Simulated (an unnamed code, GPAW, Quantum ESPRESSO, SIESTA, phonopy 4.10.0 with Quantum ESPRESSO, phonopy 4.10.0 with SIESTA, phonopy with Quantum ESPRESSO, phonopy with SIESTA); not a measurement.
# CsHgH3 (Pm-3m): zone-centre modes from displaced atoms

Aim: the zone-centre modes of CsHgH3 (Pm-3m) from the forces on displaced atoms, in more than one program.

Method: DFT LDA, plane waves, GBRV ultrasoft pseudopotentials (first level), in Quantum ESPRESSO 7.5.

Report form: the programs' logs are mostly left out.

The structure was built from a prototype and need not be the compound's stable phase.

## Step 1: Set-up

The structure is cubic, space group Pm-3m (No. 221). The conventional cell has a = 4.645 Å, b = 4.645 Å, c = 4.645 Å, α = 90.00°, β = 90.00°, γ = 90.00°. Cs has 12 H at 3.28 Å nearest. Nearest to Hg lie 6 H at 2.32 Å. H has 2 Hg at 2.32 Å and 4 Cs at 3.28 Å and 8 H at 3.28 Å nearest. Farther neighbours are not listed.

## Step 2: A first look

A cheap run with smearing and empty bands tells whether the crystal has a gap, which sets the smearing width and the k meshes later on.

This step: DFT LDA, scalar-relativistic, plane waves, PAW; PAW set soft_1 (unnamed code).

input.yaml reads:

```yaml
crystal:
  lattice:
    - [4.6452, 0.0, 0.0]
    - [0.0, 4.6452, 0.0]
    - [0.0, 0.0, 4.6452]
  atoms:
    - { symbol: Cs, position: [0.0, 0.0, 0.0] }
    - { symbol: Hg, position: [0.5, 0.5, 0.5] }
    - { symbol: H, position: [0.5, 0.5, 0.0] }
    - { symbol: H, position: [0.5, 0.0, 0.5] }
    - { symbol: H, position: [0.0, 0.5, 0.5] }
kpoints:
  mp_grid: { grid: [4, 4, 4] }
hamiltonian:
  xc: lda
  pseudopotentials: { kind: paw, paw: { folder: soft_1 }, xc_functional: pbe }
scf:
  occupations: { method: gaussian, width: 0.1 }
output:
  forces: true
  stress: true
  eigenvalues: true
```

The run is started by

```sh
$ dft run input.yaml --threads 4 --pin off --max-ram 9216MiB --backend cpu --events-out ev --progress --plain --runs-dir out
```

Wall time 1.2 s (4 threads of Arm Neoverse V1, shared host); peak memory 0.35 GiB; 2.3 s of CPU time.

Numbers from this step:

```
pressure          : -7.832 GPa
volume per atom   : 20.05 Å³
gap on the k-mesh : 0 eV
```

No gap opens on this mesh, so smearing is kept; the start stands at -7.8 GPa.

## Step 3: The level's own cell, Quantum ESPRESSO LDA

A level has its own equilibrium cell, which is sought here; levels that aren't relaxed below take the first one's cell. Plane waves with GBRV ultrasoft potentials: the basis doesn't move with the atoms and converges with the cutoff.

This step: DFT LDA, plane waves, GBRV ultrasoft pseudopotentials (Quantum ESPRESSO 7.5).

relax.py reads:

```python
import os
import numpy as np
from ase.io import read, write
from ase.calculators.espresso import Espresso, EspressoProfile
from ase.constraints import FixSymmetry
from ase.optimize import BFGS
from ase.filters import FrechetCellFilter

def calculator(label):
    return Espresso(profile=EspressoProfile(command='mpirun -n 4 pw.x -nk 4', pseudo_dir=os.path.abspath('pseudo')), directory=label,
                    pseudopotentials={'Cs': 'Cs.upf', 'Hg': 'Hg.upf', 'H': 'H.upf'}, kpts=(8, 8, 8),
                    input_data=dict(ecutwfc=54.0, ecutrho=324.0, occupations='smearing', smearing='fd', degauss=0.00735, conv_thr=1e-10,
                                    mixing_beta=0.7, electron_maxstep=200, tprnfor=True, tstress=True, disk_io='none'))

atoms = read('POSCAR')
atoms.set_constraint(FixSymmetry(atoms, symprec=1e-3))
atoms.calc = calculator('relax')
opt = BFGS(FrechetCellFilter(atoms), trajectory='relax.traj')
if not opt.run(fmax=0.002, steps=80):
    raise RuntimeError('relaxation not converged')
print('cell', atoms.cell.cellpar().round(4), 'volume per atom', round(atoms.get_volume() / len(atoms), 4))
```

POSCAR reads:

```
Cs Hg H 
 1.0000000000000000
     4.6452000000000000    0.0000000000000000    0.0000000000000000
     0.0000000000000000    4.6452000000000000    0.0000000000000000
     0.0000000000000000    0.0000000000000000    4.6452000000000000
 Cs  Hg  H  
   1   1   3
Direct
  0.0000000000000000  0.0000000000000000  0.0000000000000000
  0.5000000000000000  0.5000000000000000  0.5000000000000000
  0.5000000000000000  0.5000000000000000  0.0000000000000000
  0.5000000000000000  0.0000000000000000  0.5000000000000000
  0.0000000000000000  0.5000000000000000  0.5000000000000000
```

The run is started by

```sh
$ python relax.py
```

Relaxation path:

```tsv
step	energy less that of the first step (eV)	volume (Å³)
1	0.0000	100.23
2	-0.0397	99.40
3	-0.5357	88.16
4	-0.8409	78.19
5	-0.8929	70.83
6	-0.9000	72.68
7	-0.9000	72.51
```

```tsv
conventional cell, symmetrised	before	after	change
a (Å)	4.645	4.170	-10.2 %
b (Å)	4.645	4.170	-10.2 %
c (Å)	4.645	4.170	-10.2 %
volume (Å³/atom)	20.05	14.50	-27.7 %
```

Final coordinates:

```xyz
5
Lattice="4.1699 0.0000 0.0000 0.0000 4.1699 0.0000 0.0000 0.0000 4.1699" Properties=species:S:1:pos:R:3 pbc="T T T"
Cs    0.0000    0.0000    0.0000
Hg    2.0850    2.0850    2.0850
H     2.0850    2.0850    0.0000
H     2.0850    0.0000    2.0850
H     0.0000    2.0850    2.0850
```

Worked out from the results:

* volume per atom: 14.50 Å³

The cutoff is raised for this step, since the stress converges more slowly than the forces and a low one would shrink the cell.

## Step 4: Forces on displaced atoms, Quantum ESPRESSO LDA (own cell)

At the zone centre all cells move alike, so single atoms of the unit cell are moved, by 0.01 Å along the few directions that symmetry leaves unlike.

forces.py reads:

```python
import os
import numpy as np
from ase.io import read, write
from ase.calculators.espresso import Espresso, EspressoProfile
from glob import glob

def calculator(label):
    return Espresso(profile=EspressoProfile(command='mpirun -n 4 pw.x -nk 4', pseudo_dir=os.path.abspath('pseudo')), directory=label,
                    pseudopotentials={'Cs': 'Cs.upf', 'Hg': 'Hg.upf', 'H': 'H.upf'}, kpts=(8, 8, 8),
                    input_data=dict(ecutwfc=40.0, ecutrho=240.0, occupations='smearing', smearing='fd', degauss=0.00735, conv_thr=1e-10,
                                    mixing_beta=0.7, electron_maxstep=200, tprnfor=True, tstress=False, disk_io='none'))

forces = []
for name in sorted(glob('POSCAR-*')):
    atoms = read(name, format='vasp')
    atoms.calc = calculator(name.replace('POSCAR', 'disp'))
    forces.append(atoms.get_forces())
    print(name, 'energy', round(atoms.get_potential_energy(), 6), 'eV  largest force', round(float(abs(forces[-1]).max()), 5), 'eV/A', flush=True)
np.save('forces.npy', np.array(forces))
```

POSCAR reads:

```
Cs Hg H 
 1.0000000000000000
     4.1699231999999986    0.0000000000000000    0.0000000000000000
     0.0000000000000000    4.1699231999999986    0.0000000000000000
     0.0000000000000000    0.0000000000000000    4.1699231999999986
 Cs  Hg  H  
   1   1   3
Direct
  0.0000000000000000  0.0000000000000000  0.0000000000000000
  0.5000000000000000  0.5000000000000000  0.5000000000000000
  0.5000000000000000  0.5000000000000000  0.0000000000000000
  0.5000000000000000  0.0000000000000000  0.5000000000000000
  0.0000000000000000  0.5000000000000000  0.5000000000000000
```

displace.py reads:

```python
import phonopy
from phonopy.interface.calculator import read_crystal_structure, write_supercells_with_displacements

cell, info = read_crystal_structure('POSCAR', interface_mode='vasp')
ph = phonopy.Phonopy(cell, supercell_matrix=[1, 1, 1], primitive_matrix='P')
ph.generate_displacements(distance=0.01)
write_supercells_with_displacements('vasp', ph.supercell, ph.supercells_with_displacements)
ph.save('phonopy_disp.yaml')
print(len(ph.supercells_with_displacements), 'displaced supercells of', len(ph.supercell), 'atoms')
```

The run is started by

```sh
$ python displace.py
$ python forces.py
```

The largest force components lie between 0.016 and 0.037 eV/Å. The forces are taken at 40 Ry, well under the cutoff of the relaxation, so they carry a larger basis error.

## Step 5: Force constants by phonopy, Quantum ESPRESSO LDA (own cell)

Forces over shifts give the constants, symmetry fills in the rest, and the drift of the forces is removed so that the acoustic modes vanish at Γ.

phonons.py reads:

```python
import numpy as np
import phonopy

ph = phonopy.load('phonopy_disp.yaml', produce_fc=False, is_nac=False)
f = np.load('forces.npy')
ph.forces = f - f.mean(axis=1, keepdims=True)
ph.produce_force_constants()
ph.symmetrize_force_constants()
ph.run_qpoints([[0, 0, 0]])
print('THz', np.round(ph.qpoints.frequencies[0], 3))
ph.set_irreps([0, 0, 0], degeneracy_tolerance=0.05)
ph.show_irreps()
```

The run is started by

```sh
$ python phonons.py
```

Worked out from the results:

| Quantity | Value |
| --- | --- |
| highest optical zone-centre mode (no LO-TO term) | 905.0 cm⁻¹ |
| lowest optical zone-centre mode | 86.62 cm⁻¹ |

No LO-TO term; unit eigenvectors of the mass-weighted matrix. The modes at Γ (shares of kinetic energy by element, %):

```tsv
mode	frequency (cm⁻¹)	symmetry	Cs %	Hg %	H %
1	0.0	T1u	39	60	1
2	0.0	T1u	39	60	1
3	0.0	T1u	39	60	1
4	86.6	T1u	60	40	0
5	86.6	T1u	60	40	0
6	86.6	T1u	60	40	0
7	560.5	T1u	1	0	99
8	560.5	T1u	1	0	99
9	560.5	T1u	1	0	99
10	722.2	T2u	0	0	100
11	722.2	T2u	0	0	100
12	722.2	T2u	0	0	100
13	905.0	T1u	0	0	100
14	905.0	T1u	0	0	100
15	905.0	T1u	0	0	100
```

Displacements in mode 5 (86.6 cm⁻¹), the largest set to 1:
```
Cs1  0.00 -0.06  1.00
Hg2  0.00  0.04 -0.67
H3   0.00 -0.03  0.39
H4   0.00 -0.02  0.45
H5   0.00 -0.03  0.45
```

Displacements in mode 11 (722.2 cm⁻¹), the largest set to 1:
```
Cs1  0.00  0.00  0.00
Hg2  0.00  0.00  0.00
H3   0.01 -0.04  0.00
H4  -0.01  0.00  1.00
H5   0.00  0.04 -1.00
```

The lowest optical mode at Γ lies at 87 cm⁻¹.

## Step 6: Displaced cells, SIESTA LDA DZP

Strictly confined atomic orbitals (DZP) keep the basis small; forces then carry an error of the basis and a ripple from the real-space grid.

This step: DFT LDA, numerical atomic orbitals (DZP), PseudoDojo norm-conserving pseudopotentials converted to PSML (SIESTA 5.4.2).

forces.py reads:

```python
import os
import numpy as np
from ase.io import read, write
from ase.units import Rydberg
from ase.calculators.siesta import Siesta
from ase.calculators.siesta.parameters import Species
from glob import glob

def calculator(label):
    return Siesta(label='siesta', directory=label, command='mpirun -n 4 siesta < PREFIX.fdf > PREFIX.out', xc='PW92', basis_set='DZP',
                  energy_shift=0.01 * Rydberg, mesh_cutoff=800 * Rydberg, spin='non-polarized', pseudo_path=os.path.abspath('pseudo'), symlink_pseudos=True,
                  species=[Species(symbol=e, basis_set='DZP', pseudopotential=e + '.psml') for e in ['Cs', 'Hg', 'H']],
                  fdf_arguments={'kgrid.MonkhorstPack': ['8 0 0 0.0', '0 8 0 0.0', '0 0 8 0.0'], 'SCF.DM.Tolerance': 1e-6, 'MaxSCFIterations': 200, 'SCF.MustConverge': True,
                                 'ElectronicTemperature': '0.1 eV', 'SCF.Mixer.Weight': 0.2, 'SCF.Mixer.History': 8, 'Diag.ParallelOverK': True,
                                 'Grid.CellSampling': ['0.5 0.5 0.0', '0.5 0.0 0.5', '0.0 0.5 0.5']})

forces = []
for name in sorted(glob('POSCAR-*')):
    atoms = read(name, format='vasp')
    atoms.calc = calculator(name.replace('POSCAR', 'disp'))
    forces.append(atoms.get_forces())
    print(name, 'energy', round(atoms.get_potential_energy(), 6), 'eV  largest force', round(float(abs(forces[-1]).max()), 5), 'eV/A', flush=True)
np.save('forces.npy', np.array(forces))
```

POSCAR is that of step 4.

displace.py is that of step 4.

The run is started by

```sh
$ python displace.py
$ python forces.py
```

Numbers from this step:

| Item | Value |
| --- | --- |
| net force left over, by displaced cell | 1.10e-4, 9.00e-5, 3.00e-5 eV/Å |

The largest force components lie between 0.015 and 0.047 eV/Å.

## Step 7: Force constants by phonopy, SIESTA LDA DZP

phonons.py is that of step 5.

The run is started by

```sh
$ python phonons.py
```

Numbers from this step:

* highest optical zone-centre mode (no LO-TO term): 925.3 cm⁻¹
* lowest optical zone-centre mode: 76.04 cm⁻¹

No LO-TO term; unit eigenvectors of the mass-weighted matrix. Modes at Γ, with each element's share of the kinetic energy:

```tsv
mode	frequency (cm⁻¹)	symmetry	Cs %	Hg %	H %
1	0.0	T1u	39	60	1
2	0.0	T1u	39	60	1
3	0.0	T1u	39	60	1
4	76.0	T1u	59	40	1
5	76.0	T1u	59	40	1
6	76.0	T1u	59	40	1
7	559.8	T1u	2	0	98
8	559.8	T1u	2	0	98
9	559.8	T1u	2	0	98
10	766.5	T2u	0	0	100
11	766.5	T2u	0	0	100
12	766.5	T2u	0	0	100
13	925.3	T1u	0	0	100
14	925.3	T1u	0	0	100
15	925.3	T1u	0	0	100
```

The highest optical mode goes from 905 cm⁻¹ in the first level to 925 cm⁻¹ in the same cell.

## Step 8: Side by side: Quantum ESPRESSO LDA GBRV ultrasoft 40 (own cell) and SIESTA LDA DZP

Both runs label their modes, so like is set beside like.

Worked out from the results:

* root-mean-square difference: 24.95 cm⁻¹
* largest difference: 44.35 cm⁻¹

Optical modes, paired by symmetry label. Frequencies side by side, by row:

```tsv
q (reciprocal lattice)	mode	Quantum ESPRESSO LDA GBRV ultrasoft 40 (own cell) (cm⁻¹)	SIESTA LDA DZP (cm⁻¹)
0 0 0	4	86.62	76.04
0 0 0	5	86.62	76.04
0 0 0	6	86.62	76.04
0 0 0	7	560.5	559.8
0 0 0	8	560.5	559.8
0 0 0	9	560.5	559.8
0 0 0	10	722.2	766.5
0 0 0	11	722.2	766.5
0 0 0	12	722.2	766.5
0 0 0	13	905	925.3
0 0 0	14	905	925.3
0 0 0	15	905	925.3
```

The largest difference on the solved modes is 44.4 cm⁻¹, 4.9 % of the first level's highest frequency, on a mode that goes from 722 to 767 cm⁻¹.

## Step 9: Displaced cells, GPAW LDA szp(dzp)

Atomic orbitals (szp(dzp)) on a grid make a smaller and less complete basis than plane waves.

This step: DFT LDA, scalar-relativistic, numerical atomic orbitals (szp(dzp)), GPAW PAW setups (GPAW 26.7.0).

forces.py reads:

```python
import os
import numpy as np
from ase.io import read, write
from gpaw import GPAW, FermiDirac
from glob import glob
from ase.parallel import parprint, world

def calculator(label):
    return GPAW(mode='lcao', basis='szp(dzp)', h=0.14, xc='LDA', kpts={'size': (8, 8, 8), 'gamma': True},
                occupations=FermiDirac(0.1), convergence={'density': 1e-7}, maxiter=200, txt=label + '.txt')

forces = []
for name in sorted(glob('POSCAR-*')):
    atoms = read(name, format='vasp')
    atoms.calc = calculator(name.replace('POSCAR', 'disp'))
    forces.append(atoms.get_forces())
    parprint(name, 'energy', round(atoms.get_potential_energy(), 6), 'eV  largest force', round(float(abs(forces[-1]).max()), 5), 'eV/A', flush=True)
if world.rank == 0:
    np.save('forces.npy', np.array(forces))
```

POSCAR is that of step 6.

displace.py is that of step 6.

The run is started by

```sh
$ python displace.py
$ mpirun -n 4 gpaw python forces.py
```

The run was cut off at its time limit.

The time allotted to this level ran out, so this level gives no phonons.

## Step 10: The ladder

Results are set side by side.

Optical modes at the zone centre, no LO-TO term. Levels:

```tsv
level	volume (Å³/atom)	highest (cm⁻¹)	median (cm⁻¹)	lowest optical (cm⁻¹)	imaginary modes
Quantum ESPRESSO LDA GBRV ultrasoft 40 (own cell)	14.5	905	641.3	86.6	0
SIESTA LDA DZP	14.5	925.3	663.2	76	0
```

The highest mode spans 905.0 to 925.3 cm⁻¹ over the rows.

## Step 11: What came out

```
space group after relaxation                                                       : Pm-3m
highest and lowest optical mode, Quantum ESPRESSO LDA GBRV ultrasoft 40 (own cell) : 905 and 87 cm⁻¹
highest and lowest optical mode, SIESTA LDA DZP                                    : 925 and 76 cm⁻¹
highest optical zone-centre mode (no LO-TO term) (first level)                     : 905.0 cm⁻¹
```

What this shows: With Quantum ESPRESSO LDA the optical modes of CsHgH3 at the zone centre run from 87 to 905 cm⁻¹, so it is stable at Γ. In the first level's cell, SIESTA LDA DZP misses Quantum ESPRESSO LDA GBRV ultrasoft 40 by 2.8 % of its highest frequency (root mean square). No phonons were obtained from GPAW LDA szp(dzp). No row of the table has an imaginary mode at the zone centre; other wavevectors were not solved. These are harmonic frequencies at zero temperature: anharmonic shifts and linewidths and thermal expansion are left out. Spin-orbit coupling is left out, which can matter for the heavy elements here. In a metal the frequencies hang on the k mesh and the smearing, most of all near Kohn anomalies. The unnamed code's run uses PAW files made for PBE under another functional. The structure is a hypothetical one, built on a prototype. The electrons are smeared by 0.1 eV in the forces, which acts like an electron temperature; in a metal or semimetal, modes can move by several per cent with it and with the k mesh.

[Host names and launcher messages were left out of these logs when they were recorded.]

[Logs are printed without paths, hosts, clocks, repeated set-up lines and the standing remarks that a program may print on its own settings, such as how far it seeks lower states.]

[Hosts, paths, dates, database ids (printed as entryN), source tags and the programs' standing remarks are cut or masked in the printed files.]
